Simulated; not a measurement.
```json
{"subject": "In2S2 bilayer (AB) in a perpendicular field", "lattice_ang": [[3.8775, 0.0, -0.0], [-1.9388, 3.3581, 0.0], [0.0, 0.0, 31.2269]], "atoms": [["S", 0.3333, 0.6667, 0.2882], ["In", 1.0, 1.0, 0.3264], ["In", 1.0, 1.0, 0.416], ["S", 0.3333, 0.6667, 0.4539], ["S", 0.6667, 0.3333, 0.5461], ["In", 0.3333, 0.6667, 0.584], ["In", 0.3333, 0.6667, 0.6736], ["S", 0.6667, 0.3333, 0.7118]], "method": "plane-wave DFT, PBE-D3(BJ), built-in PAW (and 1 further level or step)", "program": "unnamed code", "settings_of_one_run": "cutoff 420 eV, 12×12×1 k-mesh, smearing width 0.02585 eV, 2 layers, stack In2S2 bilayer (AB), PAW set soft 2", "cost": "6 runs, 7.8 min in all on 4 threads of Intel Xeon at 2.50GHz (Skylake/Cascade Lake), shared host (the runs of this entry)", "notes": "The program’s warnings: xc potential rough in thin density. Semilocal functionals give gaps that are too small, and excitons are not included. Spin-orbit coupling is left out, which matters for the bands of elements this heavy.", "results": {"gap_without_field": "1.36 eV", "ionisation_energy_upper_face": "6.11 eV", "electron_affinity_upper_face": "4.75 eV", "equivalent_conductor_thickness_atoms_held": "13.7 Å"}}
```

[Logs are printed without paths, hosts, clocks, repeated set-up lines and the standing remarks that a program may print on its own settings, such as how far it seeks lower states.]

[Hosts, paths, dates, database ids (printed as entryN), source tags and the programs' standing remarks are cut or masked in the printed files.]

[Maps of the electrostatic potential energy from the program leave out the sawtooth potential of an applied field or a dipole correction, so their vacuum need not be flat; planar profiles and work functions include it.]
